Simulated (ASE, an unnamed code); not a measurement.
# Gaps and forces of twisted 1T-ZrS2 monolayer on bilayer, 7.34° (549 atoms) up the ladder of functionals, part 2 of 2

Wanted: a ladder of functionals for twisted 1T-ZrS2 monolayer on bilayer, 7.34° (549 atoms) at one geometry.

unnamed code; Kohn-Sham DFT, PBE+D4, PAW (set soft_2), plane waves.

The cell: 183 Zr and 366 S. Beside vacuum, support functions can miss their usual error bounds without a warning. Only the Γ point is sampled, in a cell whose shortest periodic width is 25 Å.

So far. Step 4 (Functional LDA (no dispersion)): Forces differ from the reference by 171 meV/Å r.m.s., 149 % of their size; the gap by -0.12 eV. Step 5 (Functional HSE06+D4, support functions): Forces differ from the reference by 103 meV/Å r.m.s., 90 % of their size; the gap by +0.79 eV. It took 1.9 min and 23 cycles; the reference's time can't be set against it, since the two runs asked for unlike analyses.

## Step 6: Functional PBEsol+D4

PBEsol restores the gradient expansion of exchange for slowly varying densities and usually gives shorter bonds in solids than PBE. Besides, the parameters of the dispersion term change with the functional.

This step: Kohn-Sham DFT, PBEsol+D4, PAW (set soft_2), plane waves (unnamed code).

Contents of input.yaml:

```yaml
crystal:
  lattice:
    - [28.5855, 0.0, 0.0]
    - [-14.29275, 24.75577, 0.0]
    - [0.0, 0.0, 29.16]
  atoms:
    [... the 549 atom lines of step 2 ...]
kpoints:
  mp_grid: { grid: [1, 1, 1] }
hamiltonian:
  xc: pbesol
  dispersion: d4
scf:
  occupations: { method: fixed }
output:
  forces: true
  populations: true
  dos:
    method: { smearing: { sigma: 0.08 } }
    de: 0.1
    projected: { site_lists: { S: [S], Zr: [Zr] } }
  eigenvalues: true
```

Command:

```
$ dft run input.yaml --threads 32 --pin off --max-ram 143360MiB --backend cuda --events-out ev --progress --plain --runs-dir out
```

Numbers of over 12 decimals in the logs are rounded to 6 here.

Log:

```text
[...]
GPU FFT provider: cuFFT
GPU libraries: cuBLAS 13.8.1, cuFFT 12.4.0, cuSOLVER 12.3.2
[...]
Crystal: 549 atoms, lattice volume = 20635.251 Å³
Basis set: ecut = 420 eV, 403381 PW (Γ), exchange–correlation on 384×384×400 points (8 copies of the dense FFT grid, shifted against one another)
Bands: 2745, of which v1, the nominal top of the filled ones, is band 2196 counted from 1 (2195 counted from 0)
Symmetry: 1 space group operations
[...]
k-points: 1
[...]
GPU buffer pool allocated for 7372800 grid points (all kernels)
[...]
SCF iter   1: F=—  HF=-1080344.341376 eV  |F-HF|=—  |Δ(HF+E_count)|=         —  Δρ=4.08e-3  dr2=7.49e0  ethr=1.77e-3  ⟨swp⟩=6.0  Hψ=10637  notcnv=0  defer=525
[...]
SCF iter  11: F=—  HF=-1080342.956035 eV  |F-HF|=—  |Δ(HF+E_count)|=   1.93e-7  Δρ=3.77e-7  dr2=1.17e-7  ethr=2.28e-12  ⟨swp⟩=15.0  Hψ=13171  notcnv=0
SCF iter  12: F=-1080342.956035 eV  HF=-1080342.956035 eV  |F-HF|=1.05e-8  |Δ(HF+E_count)|=   5.45e-8  Δρ=1.62e-7  dr2=1.82e-8  ethr=2.28e-12  ⟨swp⟩=3.0  Hψ=6006  notcnv=0
SCF 1 converged in 12 iterations: F = -1080342.956035 eV  dr2 = 1.82e-8
[...]
SCF converged after 12 iterations
Free energy (F): -1080342.956035 eV
[...]
Internal energy: -1080342.956035 eV  (E = F + TS)
E sigma→0 (E₀):  -1080342.956035 eV
Fermi energy:    1.630657 eV
[...]
Σ components = -1080342.956035   (vs F -1080342.956035, Δ=0.00e0)
--- Forces (eV/Å), atoms counted from 1 ---
[... 549 lines of forces left out ...]
  max |Σ_I F_I| component: 1.42e-4 eV/Å
--- Band table (eV) ---
[... left out ...]
--- Löwdin populations: 549 sites ---
  site symbol       q [e]
[... 549 lines, one an atom, left out ...]
  spilling = 0.005746 (of n_electrons = 4392.000000)
```

It took 32 s on 1 × NVIDIA GB200 with 32 threads of Arm Neoverse V2, shared host; peak memory 12 GiB; 1.8 min of CPU time.

That memory is the host's; the program planned up to 119 GiB on the GPU.

Forces differ from the reference by 92 meV/Å r.m.s., 81 % of their size; the gap by -0.075 eV.

## Step 7: Functional PBE0+D4, support functions

PBE0 mixes in a quarter of exact exchange at all ranges. Besides, the parameters of the dispersion term change with the functional and the basis becomes support functions.

This step: Kohn-Sham DFT, PBE0+D4, PAW (set soft_2), localised support functions (medium) (unnamed code).

input.yaml, the sections that differ from step 6:

```yaml
hamiltonian:
  xc: pbe0
  dispersion: d4
scf:
  occupations: { method: fixed }
  eigensolver: { kind: { support_functions: { accuracy: medium } } }
  mixing: { beta: 0.2 }
  max_iter: 150
output:
  forces: true
  populations: true
  dos:
    method: { smearing: { sigma: 0.08 } }
    de: 0.1
    projected: { site_lists: { S: [S], Zr: [Zr] } }
# crystal, kpoints: as in step 6
```

Log:

```text
[...]
GPU FFT provider: cuFFT
GPU libraries: cuBLAS 13.8.1, cuFFT 12.4.0, cuSOLVER 12.3.2
[...]
Crystal: 549 atoms, lattice volume = 20635.251 Å³
Basis set: ecut = 420 eV, 403381 PW (Γ), exchange–correlation on 384×384×400 points (8 copies of the dense FFT grid, shifted against one another)
Bands: 2636, of which v1, the nominal top of the filled ones, is band 2196 counted from 1 (2195 counted from 0)
Symmetry: 1 space group operations
k-points: 1
[...]
GPU buffer pool allocated for 7372800 grid points (all kernels)
[...]
Frozen-core exchange: fock
SCF iter   1: F=—  HF=-1097389.881044 eV  |F-HF|=—  |Δ(HF+E_count)|=         —  Δρ=4.00e-2  dr2=6.11e2  ethr=1.00e-1
[...]
SCF iter  18: F=—  HF=-1097463.999755 eV  |F-HF|=—  |Δ(HF+E_count)|=   3.01e-5  Δρ=2.80e-6  dr2=1.65e-6  ethr=6.75e-11  κ⁻¹=7.1e-6(r=8)
SCF iter  19: F=-1097463.999780 eV  HF=-1097463.999780 eV  |F-HF|=1.35e-8  |Δ(HF+E_count)|=   2.54e-5  Δρ=1.55e-6  dr2=6.26e-7  ethr=3.75e-11
WARN: the long-range part of the exchange is summed on a coarse grid, whose error, but for compensation charges, is estimated at 0.138 meV an atom where the functions' level promises 2.000, 0.141 r.m.s. per atom where the level's tight bound on forces allows 0.052, [...]
[...]
SCF 1 converged in 19 iterations: F = -1097464.015068 eV  dr2 = 6.26e-7
[...]
SCF converged after 19 iterations
[...]
Free energy (F): -1097464.015068 eV
Frozen-core exchange: fock
[...]
Internal energy: -1097464.015068 eV  (E = F + TS)
E sigma→0 (E₀):  -1097464.015068 eV
Fermi energy:    0.766116 eV
[...]
E_exx,outside = -0.000420  (E_exx less half of what E_band holds of it)
[...]
Σ components = -1097464.015068   (vs F -1097464.015068, Δ=0.00e0)
[...]
--- Forces (eV/Å), atoms counted from 1 ---
[... 549 lines of forces left out ...]
  max |Σ_I F_I| component: 3.04e-3 eV/Å
--- Band table (eV) ---
[... left out ...]
[...]
--- Löwdin populations: 549 sites ---
  site symbol       q [e]
[... 549 lines, one an atom, left out ...]
  spilling = 0.006419 (of n_electrons = 4392.000000)
```

It took 2.3 min on 1 × NVIDIA GB200 with 32 threads; peak memory 11 GiB; 4 min of CPU time.

That memory is the host's; the program planned up to 55.5 GiB on the GPU.

Notices of the run: coarse exchange grid error.

Keys that differ from the reference: hamiltonian.xc = "pbe0", support_functions.accuracy = "medium", scf.max_iter = 150 and scf.mixing.beta = 0.2.

Forces differ from the reference by 105 meV/Å r.m.s., 92 % of their size; the gap by +1.5 eV. It took 2.3 min and 19 cycles; the reference's time can't be set against it, since the two runs asked for unlike analyses.

## Step 8: All settings compared

Differences are against the plane-wave reference (Kohn-Sham DFT, PBE+D4, PAW (set soft_2), plane waves), whose r.m.s. force component is 0.114 eV/Å. Times are for 1 × NVIDIA GB200 with 32 threads of Arm Neoverse V2, shared host. The reference's time includes grids, which some other runs skip.

```
                                   run  Δ force, r.m.s. (meV/Å)  share of r.m.s. force (%)  Δ gap (eV)  cycles     time  host memory (GiB)  planned on the GPU (GiB)
                             reference                        -                          -           -      10     35 s                 12                       119
         functional r2SCAN+D4 (500 eV)                     34.3                       30.0       0.318      11     50 s                 16                       158
        functional LDA (no dispersion)                      171                        149      -0.123      12     31 s                 12                       120
functional HSE06+D4, support functions                      103                       90.5       0.788      23  1.9 min                 11                        53
                  functional PBEsol+D4                     92.3                       80.7     -0.0753      12     32 s                 12                       119
 functional PBE0+D4, support functions                      105                       92.0        1.46      19  2.3 min                 11                        56
```

## Step 9: The reference in detail

The comparisons rest on this run, so its electronic structure is set out here.

Length of the force by element:

```
element  coordination  atoms  mean length of the force (eV/Å)  spread   least   most
      S           all    366                            0.162  0.0735  0.0141  0.458
     Zr           all    183                            0.215  0.0896  0.0541  0.463
```

Löwdin charges by element (they lack the spilled electrons, 0.045 e an atom on average):

```
element  coordination  atoms  mean charge (e)  spread   least    most
      S           all    366           -0.335  0.0065  -0.350  -0.318
     Zr           all    183            0.804   0.005   0.792   0.816
```

By region:

| region | atoms | mean length of the force (eV/Å) |
| --- | --- | --- |
| layer 1 | 183 | 0.174 |
| layer 2 | 183 | 0.181 |
| layer 3 | 183 | 0.185 |

Density of states as counts of states in windows of 1 eV (from the Fermi level), total and some projections:

```
from (eV)  to (eV)  total    S p   Zr d    S s
      -18      -13    0.0    0.0    0.0    0.0
      -13      -12   60.7    0.8    0.3   39.5
      -12      -11  666.5    5.5   65.4  554.5
      -11      -10    4.6    0.1    0.1    4.3
      -10       -5    0.0    0.0    0.0    0.0
       -5       -4   64.7   40.1   16.0    0.9
       -4       -3  522.8  358.7  120.3   11.6
       -3       -2  727.6  499.4  194.3   13.3
       -2       -1  517.8  420.6   71.8   11.0
       -1        0  356.3  321.1   24.4    3.3
        0        1    7.9    6.3    1.4    0.0
        1        2  287.9   54.9  216.0    3.6
        2        3  324.7   70.6  240.9    1.0
```

The curve was stored every 0.100 eV, coarse against its broadening of 0.08 eV, so these counts are rough.

With fixed occupations the program's Fermi level is the highest filled level; weight inside the gap is the broadening of levels at its edges.

The stored curve holds about 2927 of the 4392 electrons; the rest, give or take the few that broadening carries across the Fermi level, lie in deeper levels below its range.

Not all projections were asked for or kept, so they needn't add up to the total.

The levels nearest the highest filled one (over half full), pooled over k-points and spins:

| level less the highest filled one (eV) | occupation |
| --- | --- |
| -0.048 | 2 |
| -0.0458 | 2 |
| -0.0169 | 2 |
| -0.0148 | 2 |
| -0.0018 | 2 |
| 0 | 2 |
| 1.03 | 0 |
| 1.04 | 0 |
| 1.05 | 0 |
| 1.06 | 0 |
| 1.07 | 0 |
| 1.07 | 0 |

Planar average of the electrostatic potential energy along the normal, with the Fermi level as zero, after a running mean with a triangular window 4 Å wide at its base:

```csv
height (Å),potential energy (eV)
0.0,6.41
0.9,6.41
1.6,6.41
2.5,6.41
3.4,6.40
4.1,6.35
5.0,5.65
5.8,3.09
6.6,-0.67
7.4,-5.48
8.3,-8.14
9.2,-6.72
9.9,-3.33
10.8,1.37
11.7,2.82
12.4,0.85
13.3,-3.99
14.1,-7.57
14.9,-7.98
15.7,-4.93
16.6,-0.13
17.4,2.47
18.2,1.82
19.1,-2.51
19.8,-6.15
20.7,-8.21
21.6,-6.11
22.5,-1.54
23.2,2.46
24.1,5.37
24.9,6.32
25.7,6.40
26.5,6.41
27.4,6.41
28.1,6.41
29.0,6.41
```

Mean Löwdin charges: S -0.33, Zr +0.80 e (they miss 0.56 % of the electrons, so they add up to more than the cell's charge). The largest share in the top eV of filled states is S p (91 % of the projected weight), and in the lowest eV of empty states Zr d (78 % of the projected weight). The potential stands 6.41 eV above the highest filled level over the upper face and 6.41 eV under the lower one, a reading of the ionisation potential at this level.

## Step 10: Local order

These statistics describe the geometry on which the runs were made.

Normalised to the volume that the atoms fill. Pair distribution functions g(r), in bins of 0.1 Å:

```
r (Å)  total    S-S   S-Zr  Zr-Zr
 2.45   0.00   0.00   0.00   0.00
 2.55  10.60   0.00  23.80   0.00
 2.65   0.11   0.00   0.25   0.00
 2.75   0.00   0.00   0.00   0.00
 2.85   0.00   0.00   0.00   0.00
 2.95   0.00   0.00   0.00   0.00
 3.05   0.00   0.00   0.00   0.00
 3.15   0.02   0.04   0.00   0.00
 3.25   0.06   0.12   0.00   0.00
 3.35   0.09   0.19   0.00   0.00
 3.45   0.05   0.11   0.00   0.00
 3.55   1.06   2.38   0.00   0.00
 3.65   9.66  15.80   0.00  23.70
 3.75   0.05   0.12   0.00   0.00
 3.85   0.86   1.93   0.00   0.00
 3.95   0.07   0.17   0.00   0.00
 4.05   0.03   0.08   0.00   0.00
 4.15   0.05   0.12   0.00   0.00
 4.25   0.06   0.13   0.00   0.00
 4.35   0.03   0.07   0.00   0.00
 4.45   3.51   0.15   7.76   0.00
 4.55   0.12   0.09   0.18   0.00
 4.65   0.42   0.07   0.88   0.00
 4.75   0.19   0.15   0.26   0.00
 4.85   0.10   0.04   0.17   0.00
 4.95   0.14   0.12   0.18   0.00
 5.05   0.15   0.12   0.21   0.00
 5.15   1.45   3.09   0.16   0.00
 5.25   0.17   0.20   0.19   0.00
 5.35   0.50   0.93   0.19   0.00
 5.45   0.12   0.07   0.20   0.00
 5.55   0.11   0.07   0.18   0.00
 5.65   0.12   0.11   0.17   0.00
 5.75   4.10   0.08   9.16   0.00
 5.85   0.34   0.07   0.69   0.00
 5.95   1.44   0.07   3.18   0.00
 6.05   0.10   0.12   0.11   0.00
 6.15   0.21   0.21   0.20   0.32
 6.25   0.72   1.39   0.16   0.31
 6.35   4.07   7.00   0.10   8.22
 6.45   1.38   2.37   0.20   2.09
 6.55   0.43   0.62   0.11   0.98
 6.65   0.18   0.19   0.14   0.33
 6.75   0.20   0.23   0.16   0.25
```

Bonds by pair of elements; cutoffs follow the first minimum of g(r), held within bounds set by covalent radii, and pairs that aren't listed don't count as bonded:

| pair A-B | cutoff (Å) | bonds | mean length (Å) | spread (Å) | shortest (Å) | B about A | A about B |
| --- | --- | --- | --- | --- | --- | --- | --- |
| S-Zr | 3.28 | 1098 | 2.57 | 0.014 | 2.53 | 3 | 6 |

How many atoms have how many bonded neighbours:

| element | mean | 3 | 6 |
| --- | --- | --- | --- |
| S | 3 | 366 | 0 |
| Zr | 6 | 0 | 183 |

First main peaks of g(r), for some of the pairs, lie near 3.64 Å (S-S), 2.57 Å (S-Zr) and 3.66 Å (Zr-Zr). With the cutoffs above, all S atoms have 3 and all Zr atoms have 6 bonded neighbours.

The surroundings of Zr25, which bears the longest force, nearest first, numbered as they follow in the input and with coordinates relative to it.

| atom | x | y | z | distance (Å) | bonds | Löwdin charge (e) | Fx | Fy | Fz (eV/Å) |
| --- | --- | --- | --- | --- | --- | --- | --- | --- | --- |
| Zr25 | 0.00 | 0.00 | 0.00 | 0.00 | 6 | 0.81 | 0.111 | 0.412 | -0.180 |
| S12 | -0.92 | -1.86 | -1.46 | 2.54 | 3 | -0.33 | -0.028 | -0.010 | 0.098 |
| S23 | 1.18 | -1.73 | 1.46 | 2.55 | 3 | -0.32 | -0.048 | 0.047 | 0.064 |
| S11 | -2.10 | -0.10 | 1.45 | 2.56 | 3 | -0.32 | 0.088 | -0.076 | 0.096 |
| S27 | 2.13 | 0.17 | -1.46 | 2.59 | 3 | -0.34 | -0.126 | -0.024 | 0.161 |
| S26 | 0.94 | 1.93 | 1.45 | 2.59 | 3 | -0.34 | 0.028 | -0.105 | -0.072 |
| S15 | -1.19 | 1.81 | -1.47 | 2.62 | 3 | -0.34 | 0.169 | -0.135 | 0.245 |
| Zr10 | -3.03 | -1.99 | 0.00 | 3.63 | 6 | 0.81 | -0.196 | -0.160 | -0.022 |
| Zr22 | 0.26 | -3.62 | 0.01 | 3.63 | 6 | 0.80 | -0.159 | -0.171 | 0.014 |
| Zr46 | 3.29 | -1.58 | 0.01 | 3.65 | 6 | 0.81 | 0.151 | -0.020 | -0.018 |
| Zr13 | -3.26 | 1.64 | 0.01 | 3.65 | 6 | 0.80 | -0.001 | 0.269 | -0.154 |
| Zr49 | 3.05 | 2.07 | 0.00 | 3.69 | 6 | 0.81 | 0.062 | -0.040 | 0.020 |
| Zr28 | -0.22 | 3.69 | 0.01 | 3.69 | 6 | 0.81 | -0.192 | -0.050 | -0.098 |

The column of bonds counts only the pairs S-Zr within 3.28 Å; other neighbours, such as metal atoms beside each other in a compound, aren't counted, and periodic images can show an atom twice.

## Step 11: Outcome

- free energy per atom: -1997.7821 eV/atom
- r.m.s. force component: 0.1143 eV/Å
- gap (highest filled to lowest empty level): 1.03 eV
- potential in mid-vacuum, over the Fermi level: 6.41 eV
- wall time of the 6 DFT runs: 6.6 min

**Reading.** In order of size, the gap is 0.907 eV (LDA), 0.954 eV (PBEsol), 1.03 eV (PBE), 1.35 eV (r2SCAN), 1.82 eV (HSE06, in support functions) and 2.49 eV (PBE0, in support functions). Among the changes of functional, dispersion, potentials or spin set against this reference that can be judged, functional LDA (no dispersion) moves the forces most, by 171 meV/Å r.m.s. (149 %). Left aside here: functional HSE06+D4, support functions (103 meV/Å) and functional PBE0+D4, support functions (105 meV/Å). The gap changes by +0.79 eV with HSE06 (besides, the parameters of the dispersion term change with the functional and the basis becomes support functions).

Between filled and empty levels lie 1.03 eV (at Γ alone); a semilocal functional tends to put such gaps too low. The potential stands 6.41 eV above the highest filled level over the upper face and 6.41 eV under the lower one, a reading of the ionisation potential at this level. With the cutoffs above, all S atoms have 3 and all Zr atoms have 6 bonded neighbours.

Caveats: The geometry was built by rule, was displaced at random and isn't relaxed at this level: its force components are 0.11 eV/Å r.m.s.

[Logs are printed without paths, hosts, clocks, repeated set-up lines and the standing remarks that a program may print on its own settings, such as how far it seeks lower states.]

[Hosts, paths, dates, database ids (printed as entryN), source tags and the programs' standing remarks are cut or masked in the printed files.]
